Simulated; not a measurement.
# Structural relaxation of rutile SnO2, size series (96 atoms)

Aim: bring rutile SnO2, size series (96 atoms) to a nearby minimum of the energy and see what moves.

Program: an electronic-structure code. Level of theory: Kohn-Sham DFT, RPBE, PAW (set soft_2), plane waves. Results are calculated unless marked as measured.

## Step 1: The structure

The cell holds 96 atoms: 32 Sn and 64 O. Cell: a = 9.474 Å, b = 9.474 Å, c = 12.744 Å, α = 90.0°, β = 90.0°, γ = 90.0°. It derives from SnO2 (rutile), repeated 2×2×4. Rutile SnO2 (cell 4.737, 4.737, 3.186, 90, 90, 90), 2 x 2 x 4 conventional cells; ideal positions.

Limits known from the start: The Brillouin zone is sampled at Γ only, in a cell whose shortest periodic width is 9 Å.

## Step 2: Single point at the start

The forces at the start show how far the geometry lies from a minimum of this functional.

input.yaml reads:

```yaml
crystal:
  lattice:
    - [9.474, 0.0, 0.0]
    - [0.0, 9.474, 0.0]
    - [0.0, 0.0, 12.744]
  atoms:
    - { symbol: Sn, position: [0.0, 0.0, 0.0] }
    - { symbol: Sn, position: [0.25, 0.25, 0.125] }
    - { symbol: O, position: [0.1535, 0.1535, 0.0] }
    - { symbol: O, position: [0.3465, 0.3465, 0.0] }
    - { symbol: O, position: [0.0965, 0.4035, 0.125] }
    - { symbol: O, position: [0.4035, 0.0965, 0.125] }
    - { symbol: Sn, position: [0.0, 0.0, 0.25] }
    - { symbol: Sn, position: [0.25, 0.25, 0.375] }
    - { symbol: O, position: [0.1535, 0.1535, 0.25] }
    - { symbol: O, position: [0.3465, 0.3465, 0.25] }
    - { symbol: O, position: [0.0965, 0.4035, 0.375] }
    - { symbol: O, position: [0.4035, 0.0965, 0.375] }
    - { symbol: Sn, position: [0.0, 0.0, 0.5] }
    - { symbol: Sn, position: [0.25, 0.25, 0.625] }
    - { symbol: O, position: [0.1535, 0.1535, 0.5] }
    - { symbol: O, position: [0.3465, 0.3465, 0.5] }
    - { symbol: O, position: [0.0965, 0.4035, 0.625] }
    - { symbol: O, position: [0.4035, 0.0965, 0.625] }
    - { symbol: Sn, position: [0.0, 0.0, 0.75] }
    - { symbol: Sn, position: [0.25, 0.25, 0.875] }
    - { symbol: O, position: [0.1535, 0.1535, 0.75] }
    - { symbol: O, position: [0.3465, 0.3465, 0.75] }
    - { symbol: O, position: [0.0965, 0.4035, 0.875] }
    - { symbol: O, position: [0.4035, 0.0965, 0.875] }
    - { symbol: Sn, position: [0.0, 0.5, 0.0] }
    - { symbol: Sn, position: [0.25, 0.75, 0.125] }
    - { symbol: O, position: [0.1535, 0.6535, 0.0] }
    - { symbol: O, position: [0.3465, 0.8465, 0.0] }
    - { symbol: O, position: [0.0965, 0.9035, 0.125] }
    - { symbol: O, position: [0.4035, 0.5965, 0.125] }
    - { symbol: Sn, position: [0.0, 0.5, 0.25] }
    - { symbol: Sn, position: [0.25, 0.75, 0.375] }
    - { symbol: O, position: [0.1535, 0.6535, 0.25] }
    - { symbol: O, position: [0.3465, 0.8465, 0.25] }
    - { symbol: O, position: [0.0965, 0.9035, 0.375] }
    - { symbol: O, position: [0.4035, 0.5965, 0.375] }
    - { symbol: Sn, position: [0.0, 0.5, 0.5] }
    - { symbol: Sn, position: [0.25, 0.75, 0.625] }
    - { symbol: O, position: [0.1535, 0.6535, 0.5] }
    - { symbol: O, position: [0.3465, 0.8465, 0.5] }
    - { symbol: O, position: [0.0965, 0.9035, 0.625] }
    - { symbol: O, position: [0.4035, 0.5965, 0.625] }
    - { symbol: Sn, position: [0.0, 0.5, 0.75] }
    - { symbol: Sn, position: [0.25, 0.75, 0.875] }
    - { symbol: O, position: [0.1535, 0.6535, 0.75] }
    - { symbol: O, position: [0.3465, 0.8465, 0.75] }
    - { symbol: O, position: [0.0965, 0.9035, 0.875] }
    - { symbol: O, position: [0.4035, 0.5965, 0.875] }
    - { symbol: Sn, position: [0.5, 0.0, 0.0] }
    - { symbol: Sn, position: [0.75, 0.25, 0.125] }
    - { symbol: O, position: [0.6535, 0.1535, 0.0] }
    - { symbol: O, position: [0.8465, 0.3465, 0.0] }
    - { symbol: O, position: [0.5965, 0.4035, 0.125] }
    - { symbol: O, position: [0.9035, 0.0965, 0.125] }
    - { symbol: Sn, position: [0.5, 0.0, 0.25] }
    - { symbol: Sn, position: [0.75, 0.25, 0.375] }
    - { symbol: O, position: [0.6535, 0.1535, 0.25] }
    - { symbol: O, position: [0.8465, 0.3465, 0.25] }
    - { symbol: O, position: [0.5965, 0.4035, 0.375] }
    - { symbol: O, position: [0.9035, 0.0965, 0.375] }
    - { symbol: Sn, position: [0.5, 0.0, 0.5] }
    - { symbol: Sn, position: [0.75, 0.25, 0.625] }
    - { symbol: O, position: [0.6535, 0.1535, 0.5] }
    - { symbol: O, position: [0.8465, 0.3465, 0.5] }
    - { symbol: O, position: [0.5965, 0.4035, 0.625] }
    - { symbol: O, position: [0.9035, 0.0965, 0.625] }
    - { symbol: Sn, position: [0.5, 0.0, 0.75] }
    - { symbol: Sn, position: [0.75, 0.25, 0.875] }
    - { symbol: O, position: [0.6535, 0.1535, 0.75] }
    - { symbol: O, position: [0.8465, 0.3465, 0.75] }
    - { symbol: O, position: [0.5965, 0.4035, 0.875] }
    - { symbol: O, position: [0.9035, 0.0965, 0.875] }
    - { symbol: Sn, position: [0.5, 0.5, 0.0] }
    - { symbol: Sn, position: [0.75, 0.75, 0.125] }
    - { symbol: O, position: [0.6535, 0.6535, 0.0] }
    - { symbol: O, position: [0.8465, 0.8465, 0.0] }
    - { symbol: O, position: [0.5965, 0.9035, 0.125] }
    - { symbol: O, position: [0.9035, 0.5965, 0.125] }
    [... 12 atom lines left out ...]
    - { symbol: Sn, position: [0.5, 0.5, 0.75] }
    - { symbol: Sn, position: [0.75, 0.75, 0.875] }
    - { symbol: O, position: [0.6535, 0.6535, 0.75] }
    - { symbol: O, position: [0.8465, 0.8465, 0.75] }
    - { symbol: O, position: [0.5965, 0.9035, 0.875] }
    - { symbol: O, position: [0.9035, 0.5965, 0.875] }
kpoints:
  mp_grid: { grid: [1, 1, 1] }
hamiltonian:
  xc: rpbe
scf:
  occupations: { method: fixed }
output:
  forces: true
  stress: true
  populations: true
  dos:
    method: { smearing: { sigma: 0.1 } }
    de: 0.1
    projected: { site_lists: { O: [O], Sn: [Sn] } }
  eigenvalues: true
```

The run is started by

```
$ dft run input.yaml --threads 4 --pin off --max-ram 8192MiB --backend cpu --events-out ev --progress --plain --runs-dir out
```

Numbers of over 12 decimals in the logs are rounded to 6 here.

The program printed:

```text
Engine: dft, aarch64-unknown-linux-gnu
Pseudopotentials: kind: paw
Pseudopotential: Sn, paw, valence charge 14, recommended cutoff 420 eV (normal), Sn.paw
Pseudopotential: O, paw, valence charge 6, recommended cutoff 420 eV (normal), O.paw
[... 5 lines on functional and potentials left out ...]
Crystal: 96 atoms, lattice volume = 1143.859 Å³
Basis set: ecut = 420 eV, 22419 PW (Γ), exchange–correlation on 128×128×180 points (8 copies of the dense FFT grid, shifted against one another)
Bands: 512, of which v1, the nominal top of the filled ones, is band 416 counted from 1 (415 counted from 0)
Symmetry: 256 space group operations
Space group: P42/mnm (ITA 136), of the structure as read, at distance tolerance 1.0e-4 Å
k-points: 1
[... 7 lines on functional and potentials left out ...]
Initial density: superposition of atomic densities (neutral atoms: chi_scale 0, normalization atom), corrected by the library's trained network
Initial wavefunctions: pseudopotential atomic-orbital guess
Functional: x = rpbe, c = pbe(β = 0.066725)
SCF iter   1: F=—  HF=-229467.112674 eV  |F-HF|=—  |Δ(HF+E_count)|=         —  Δρ=4.77e-3  dr2=1.98e-1  ethr=1.77e-3  ⟨swp⟩=4.0  Hψ=1848  notcnv=0  defer=93
preconditioner: auto → Resta (q_TF=auto, 2.587 Å⁻¹)  ε∞=3.5  [insulator: Δε(μ)=1.403 eV  Ē_g=19.915 eV  n_scr=350 (ndim 8)  ℏωp=31.7 eV  f_vac=0.027  ε∞_Penn≈3.5]
SCF iter   2: F=—  HF=-229467.090150 eV  |F-HF|=—  |Δ(HF+E_count)|=   2.25e-2  Δρ=2.15e-3  dr2=2.71e-2  ethr=2.38e-5  ⟨swp⟩=2.0  Hψ=846  notcnv=0  defer=93
SCF iter   3: F=—  HF=-229467.094546 eV  |F-HF|=—  |Δ(HF+E_count)|=   4.40e-3  Δρ=6.68e-4  dr2=3.95e-3  ethr=3.25e-6  ⟨swp⟩=3.0  Hψ=773  notcnv=0  defer=93
SCF iter   4: F=—  HF=-229467.096011 eV  |F-HF|=—  |Δ(HF+E_count)|=   1.46e-3  Δρ=1.51e-4  dr2=2.14e-4  ethr=4.75e-7  ⟨swp⟩=2.0  Hψ=654  notcnv=0  defer=93
SCF iter   5: F=—  HF=-229467.095931 eV  |F-HF|=—  |Δ(HF+E_count)|=   7.98e-5  Δρ=5.29e-5  dr2=3.52e-5  ethr=2.58e-8  ⟨swp⟩=2.0  Hψ=679  notcnv=0  defer=89
SCF iter   6: F=—  HF=-229467.095990 eV  |F-HF|=—  |Δ(HF+E_count)|=   5.92e-5  Δρ=7.84e-6  dr2=5.79e-7  ethr=4.24e-9  ⟨swp⟩=2.0  Hψ=679  notcnv=0  defer=89
SCF iter   7: F=-229467.095992 eV  HF=-229467.095991 eV  |F-HF|=4.49e-8  |Δ(HF+E_count)|=   1.15e-6  Δρ=1.59e-6  dr2=2.61e-8  ethr=1.20e-11  ⟨swp⟩=17.0  Hψ=2798  notcnv=0
SCF 1 converged in 7 iterations: F = -229467.095992 eV  dr2 = 2.61e-8
  greatest PAW one-centre occupation: 0.996 electrons in one spin orbital (limit 2), on the Sn atom at site 91 (counted from 0), in its partial waves of l = 2
SCF converged after 7 iterations
Free energy (F): -229467.095992 eV
Harris-Foulkes:  -229467.095991 eV  (|F-HF|=4.49e-8)
Internal energy: -229467.095992 eV  (E = F + TS)
E sigma→0 (E₀):  -229467.095992 eV
Fermi energy:    9.688224 eV
--- Per-component energies (eV) ---
  E_band       = -1719.017137
  E_kinetic    = 17390.483574
  E_local      = -45736.688090  (includes V_loc(G=0)·N_el)
  E_nonlocal   = 2084.206798
  E_hartree    = 23905.393854
  E_xc         = -16923.233463
  E_vxc        = -9015.827069  (∫ρ·V_xc dr)
  E_paw        = -143245.491309  (= ΣΔE_a)
  E_vpaw       = -14252.134591  (= ΣTr[D̂ρ^β])
  E_aug_tail   = 0.158944  (compensation charges beyond the density's cutoff)
  E_ewald      = -66941.429494
  E_core_change = -0.496805  (= ΣΔE_core)
  E_smearing   = -0.000000  (= −TS)
  E_closure    = -0.000000  (closes the sum)
  Σ components = -229467.095992   (vs F -229467.095992, Δ=0.00e0)
--- Forces (eV/Å), atoms counted from 1 ---
  atom   1  Sn     0.00000000     0.00000000     0.00000000
  atom   2  Sn    -0.00000000    -0.00000000     0.00000000
  atom   3  O     -0.19108910    -0.19108910     0.00000000
  atom   4  O      0.19108910     0.19108910     0.00000000
  atom   5  O      0.19108910    -0.19108910     0.00000000
  atom   6  O     -0.19108910     0.19108910     0.00000000
  atom   7  Sn    -0.00000000     0.00000000     0.00000000
  atom   8  Sn    -0.00000000    -0.00000000     0.00000000
  atom   9  O     -0.19108910    -0.19108910     0.00000000
  atom  10  O      0.19108910     0.19108910     0.00000000
  atom  11  O      0.19108910    -0.19108910    -0.00000000
  atom  12  O     -0.19108910     0.19108910    -0.00000000
  atom  13  Sn    -0.00000000     0.00000000     0.00000000
  atom  14  Sn    -0.00000000    -0.00000000     0.00000000
[...]
atom  95  O      0.19108910    -0.19108910    -0.00000000
  atom  96  O     -0.19108910     0.19108910     0.00000000
  max |Σ_I F_I| component: 7.22e-15 eV/Å
--- Stress (GPa, compression-positive) ---
       14.297003      -0.000000       0.000000
       -0.000000      14.297003       0.000000
        0.000000       0.000000      17.150110
  P = ⅓ Tr σ = 15.2480 GPa (152.480 kbar)
--- Band table (eV) ---
  k-point 0: bands = ["-11.4931", "-11.4207", "-11.4207", "-11.4207", [... 496 levels ...], "20.7995", "20.7995", "20.7995", "20.7995", "20.8371", "20.8371", "20.8545", "20.8545", "20.8545", "20.8545", "20.9149", "20.9149"]
--- Löwdin populations: 96 sites ---
  site symbol       q [e]
     0     Sn     12.2196
     1     Sn     12.2196
     2      O      6.8239
[...]
95      O      6.8239
  spilling = 0.005104 (of n_electrons = 832.000000)
```

It took 21 s on 4 threads of Arm Neoverse V2, shared host; peak memory 1.7 GiB; 80 s of CPU time.

Reading the cycles: dr2 is the Hartree energy of the density residual (eV), the measure of convergence; HF is the Harris–Foulkes estimate of the energy, which meets the free energy F at convergence.

The run gave:

* free energy: -229467.0960 eV
* free energy per atom: -2390.2823 eV/atom
* SCF cycles: 7
* pressure: 15.25 GPa
* r.m.s. force component: 0.1274 eV/Å
* longest force: 0.2702 eV/Å
* Fermi energy: 9.688 eV
* gap (highest filled to lowest empty level): 1.371 eV
* spilling of the projection: 0.005104

The r.m.s. force component of 0.13 eV/Å and the pressure of 15 GPa set the starting point.

Length of the force by element:

| element | coordination | atoms | mean length of the force (eV/Å) | spread | least | most |
| --- | --- | --- | --- | --- | --- | --- |
| O | all | 64 | 0.270 | 0 | 0.270 | 0.270 |
| Sn | all | 32 | 0 | 0 | 0 | 0 |

## Step 3: Relaxation

With the cell held, the atoms are moved downhill towards a nearby minimum.

input.yaml, the sections that differ from step 2:

```yaml
output:
  forces: true
relax:
  f_tol: 0.03
  max_steps: 200
# crystal, kpoints, hamiltonian, scf: as in step 2
```

The program printed:

```text
[...]
Crystal: 96 atoms, lattice volume = 1143.859 Å³
Basis set: ecut = 420 eV, 22419 PW (Γ), exchange–correlation on 128×128×180 points (8 copies of the dense FFT grid, shifted against one another)
Bands: 512, of which v1, the nominal top of the filled ones, is band 416 counted from 1 (415 counted from 0)
Symmetry: 256 space group operations
[...]
k-points: 1
[...]
SCF iter   1: F=—  HF=-229467.113199 eV  |F-HF|=—  |Δ(HF+E_count)|=         —  Δρ=4.76e-3  dr2=1.97e-1  ethr=1.77e-3  ⟨swp⟩=4.0  Hψ=1743  notcnv=0  defer=93
[...]
SCF iter   6: F=-229467.095991 eV  HF=-229467.095990 eV  |F-HF|=1.00e-6  |Δ(HF+E_count)|=   7.22e-5  Δρ=7.39e-6  dr2=6.28e-7  ethr=2.70e-9  ⟨swp⟩=4.0  Hψ=1536  notcnv=0
SCF 1 converged in 6 iterations: F = -229467.095991 eV  dr2 = 6.28e-7
[...]
relax step   1: F+E_penalty+E_count = -229467.09599129 eV  Δ(F+E_penalty+E_count) = +0.000e0 eV  max|allowed force component| = 1.911e-1 eV/Å  Δτ_max = 0.0000 Å  (6 SCF iters, dr2 threshold 2.25e-5 eV, accepted)
[...]
relax step   2: F+E_penalty+E_count = -229467.18406032 eV  Δ(F+E_penalty+E_count) = -8.807e-2 eV  max|allowed force component| = 4.708e-2 eV/Å  Δτ_max = 0.0082 Å  (5 SCF iters, dr2 threshold 2.28e-6 eV, accepted)
[...]
relax step   3: F+E_penalty+E_count = -229467.18975999 eV  Δ(F+E_penalty+E_count) = -5.700e-3 eV  max|allowed force component| = 2.620e-4 eV/Å  Δτ_max = 0.0027 Å  (6 SCF iters, accepted)
SCF converged after 6 iterations
Free energy (F): -229467.189760 eV
[...]
Internal energy: -229467.189760 eV  (E = F + TS)
E sigma→0 (E₀):  -229467.189760 eV
Fermi energy:    9.694439 eV
[...]
--- Forces (eV/Å), atoms counted from 1 ---
  atom   1  Sn     0.00000000    -0.00000000    -0.00000000
  atom   2  Sn    -0.00000000     0.00000000    -0.00000000
  atom   3  O     -0.00026204    -0.00026204     0.00000000
  atom   4  O      0.00026204     0.00026204    -0.00000000
  atom   5  O      0.00026204    -0.00026204     0.00000000
  atom   6  O     -0.00026204     0.00026204    -0.00000000
  atom   7  Sn    -0.00000000    -0.00000000    -0.00000000
  atom   8  Sn    -0.00000000     0.00000000    -0.00000000
  atom   9  O     -0.00026204    -0.00026204    -0.00000000
  atom  10  O      0.00026204     0.00026204     0.00000000
  atom  11  O      0.00026204    -0.00026204    -0.00000000
  atom  12  O     -0.00026204     0.00026204     0.00000000
  atom  13  Sn    -0.00000000    -0.00000000    -0.00000000
  atom  14  Sn    -0.00000000     0.00000000    -0.00000000
[...]
atom  95  O      0.00026204    -0.00026204     0.00000000
  atom  96  O     -0.00026204     0.00026204    -0.00000000
  max |Σ_I F_I| component: 1.95e-18 eV/Å
--- Relaxed structure (3 steps of the walk, 3 accepted, 0 SCFs on fresh bases) ---
  F+E_penalty+E_count = -229467.18975999 eV   max|allowed force component| = 2.620e-4 eV/Å
  atoms:
    - { symbol: Sn, position: [-1.3899661058314183e-19, -1.0633359917681171e-19, 0] }
    - { symbol: Sn, position: [0.25, 0.25, 0.125] }
    - { symbol: O, position: [0.152690, 0.152690, 0] }
    - { symbol: O, position: [0.347310, 0.347310, 0] }
[...]
- { symbol: O, position: [0.902690, 0.597310, 0.875] }
```

It took 29 s on 4 threads; peak memory 1.6 GiB; 1.8 min of CPU time.

Step by step:

| step | energy less that of the first step (eV) | largest force component (eV/Å) |
| --- | --- | --- |
| 1 | 0.0000 | 0.1911 |
| 2 | -0.0881 | 0.0471 |
| 3 | -0.0938 | 0.0003 |

The run keeps the 256 symmetry operations that it works with, so distortions that break them were not tested.

The atoms that moved most (Å):

| atom | dx | dy | dz | length |
| --- | --- | --- | --- | --- |
| O4 | 0.008 | 0.008 | 0.000 | 0.011 |
| O10 | 0.008 | 0.008 | 0.000 | 0.011 |
| O16 | 0.008 | 0.008 | 0.000 | 0.011 |
| O22 | 0.008 | 0.008 | 0.000 | 0.011 |
| O11 | 0.008 | -0.008 | 0.000 | 0.011 |
| O12 | -0.008 | 0.008 | 0.000 | 0.011 |
| O6 | -0.008 | 0.008 | 0.000 | 0.011 |
| O5 | 0.008 | -0.008 | 0.000 | 0.011 |

The relaxation changed the energy by -0.977 meV/atom, and atoms moved by 0.009 Å r.m.s., 0.011 Å at most.

## Step 4: Distances and neighbours after relaxation

Bonds before and after, by the cutoffs listed below:

| pair | bonds before | bonds after | mean before (Å) | mean after (Å) | spread before (Å) | spread after (Å) |
| --- | --- | --- | --- | --- | --- | --- |
| O-Sn | 192 | 192 | 2.053 | 2.054 | 0.002 | 0.006 |

Density 7.00 g/cm³, 11.92 Å³ an atom.

Pair distribution functions g(r), in bins of 0.1 Å:

| r (Å) | total | O-O | O-Sn | Sn-Sn |
| --- | --- | --- | --- | --- |
| 1.95 | 0.00 | 0.00 | 0.00 | 0.00 |
| 2.05 | 8.96 | 0.00 | 20.10 | 0.00 |
| 2.15 | 0.00 | 0.00 | 0.00 | 0.00 |
| 2.25 | 0.00 | 0.00 | 0.00 | 0.00 |
| 2.35 | 0.00 | 0.00 | 0.00 | 0.00 |
| 2.45 | 0.00 | 0.00 | 0.00 | 0.00 |
| 2.55 | 0.00 | 0.00 | 0.00 | 0.00 |
| 2.65 | 0.92 | 2.06 | 0.00 | 0.00 |
| 2.75 | 0.00 | 0.00 | 0.00 | 0.00 |
| 2.85 | 0.00 | 0.00 | 0.00 | 0.00 |
| 2.95 | 5.91 | 13.30 | 0.00 | 0.00 |
| 3.05 | 0.00 | 0.00 | 0.00 | 0.00 |
| 3.15 | 1.88 | 2.82 | 0.00 | 5.64 |
| 3.25 | 0.00 | 0.00 | 0.00 | 0.00 |
| 3.35 | 0.00 | 0.00 | 0.00 | 0.00 |
| 3.45 | 1.08 | 2.42 | 0.00 | 0.00 |
| 3.55 | 1.98 | 0.00 | 4.45 | 0.00 |
| 3.65 | 0.00 | 0.00 | 0.00 | 0.00 |
| 3.75 | 3.60 | 0.00 | 3.99 | 16.40 |
| 3.85 | 0.00 | 0.00 | 0.00 | 0.00 |
| 3.95 | 0.00 | 0.00 | 0.00 | 0.00 |
| 4.05 | 0.38 | 0.86 | 0.00 | 0.00 |
| 4.15 | 0.74 | 1.67 | 0.00 | 0.00 |
| 4.25 | 2.83 | 0.00 | 6.37 | 0.00 |
| 4.35 | 0.00 | 0.00 | 0.00 | 0.00 |
| 4.45 | 0.00 | 0.00 | 0.00 | 0.00 |
| 4.55 | 0.00 | 0.00 | 0.00 | 0.00 |
| 4.65 | 1.74 | 2.60 | 1.30 | 0.00 |
| 4.75 | 1.70 | 2.55 | 0.00 | 5.10 |
| 4.85 | 2.17 | 0.00 | 4.89 | 0.00 |
| 4.95 | 1.02 | 0.00 | 2.30 | 0.00 |
| 5.05 | 1.96 | 4.42 | 0.00 | 0.00 |
| 5.15 | 0.47 | 1.06 | 0.00 | 0.00 |
| 5.25 | 0.00 | 0.00 | 0.00 | 0.00 |
| 5.35 | 1.75 | 3.94 | 0.00 | 0.00 |
| 5.45 | 0.00 | 0.00 | 0.00 | 0.00 |
| 5.55 | 0.00 | 0.00 | 0.00 | 0.00 |
| 5.65 | 1.60 | 0.00 | 3.60 | 0.00 |
| 5.75 | 2.31 | 3.47 | 0.00 | 6.94 |
| 5.85 | 0.74 | 0.00 | 0.00 | 6.71 |
| 5.95 | 2.83 | 3.19 | 3.19 | 0.00 |
| 6.05 | 0.00 | 0.00 | 0.00 | 0.00 |
| 6.15 | 1.33 | 0.00 | 2.98 | 0.00 |
| 6.25 | 0.00 | 0.00 | 0.00 | 0.00 |

Bonds by pair of elements; cutoffs follow the first minimum of g(r), held within bounds set by covalent radii, and pairs that aren't listed don't count as bonded:

| pair A-B | cutoff (Å) | bonds | mean length (Å) | spread (Å) | shortest (Å) | B about A | A about B |
| --- | --- | --- | --- | --- | --- | --- | --- |
| O-Sn | 2.48 | 192 | 2.05 | 0.006 | 2.05 | 3 | 6 |

How many atoms have how many bonded neighbours:

| element | mean | 3 | 6 |
| --- | --- | --- | --- |
| O | 3 | 64 | 0 |
| Sn | 6 | 0 | 32 |

Bond angles, per cent of each kind in bins of 5°:

| angle (°) | O-Sn-O | Sn-O-Sn |
| --- | --- | --- |
| 75–80 | 13.3 | 0.0 |
| 80–85 | 0.0 | 0.0 |
| 85–90 | 20.0 | 0.0 |
| 90–95 | 33.3 | 0.0 |
| 95–100 | 0.0 | 0.0 |
| 100–105 | 13.3 | 33.3 |
| 105–110 | 0.0 | 0.0 |
| 110–115 | 0.0 | 0.0 |
| 115–120 | 0.0 | 0.0 |
| 120–125 | 0.0 | 0.0 |
| 125–130 | 0.0 | 66.7 |
| 130–135 | 0.0 | 0.0 |
| 135–140 | 0.0 | 0.0 |
| 140–145 | 0.0 | 0.0 |
| 145–150 | 0.0 | 0.0 |
| 150–155 | 0.0 | 0.0 |
| 155–160 | 0.0 | 0.0 |
| 160–165 | 0.0 | 0.0 |
| 165–170 | 0.0 | 0.0 |
| 170–175 | 0.0 | 0.0 |
| 175–180 | 20.0 | 0.0 |

Bond angles (no mean is given where the spread exceeds 20°):

| angle | count | mean (°) | spread (°) |
| --- | --- | --- | --- |
| O-Sn-O | 480 | - | - |
| Sn-O-Sn | 192 | 120 | 13.2 |

Rings of the network by King's shortest-path rule, up to 12 atoms, one path for each pair of neighbours; H, halogens, alkali and alkaline-earth atoms are left out, and the last column divides by all other atoms, bonded or not:

| ring size (atoms) | rings | per network atom |
| --- | --- | --- |
| 4 | 32 | 0.333 |
| 6 | 128 | 1.33 |
| 8 | 88 | 0.917 |

First main peaks of g(r), for some of the pairs, lie near 2.93 Å (O-O) and 2.06 Å (O-Sn). With the cutoffs above, all O atoms have 3 and all Sn atoms have 6 bonded neighbours. Rings of 6 atoms are the most common (52 % of those counted); sizes run from 4 to 8.

(Part 1 of 2 ends here.)

[Logs are printed without paths, hosts, clocks, repeated set-up lines and the standing remarks that a program may print on its own settings, such as how far it seeks lower states.]

[Hosts, paths, dates, database ids (printed as entryN), source tags and the programs' standing remarks are cut or masked in the printed files.]
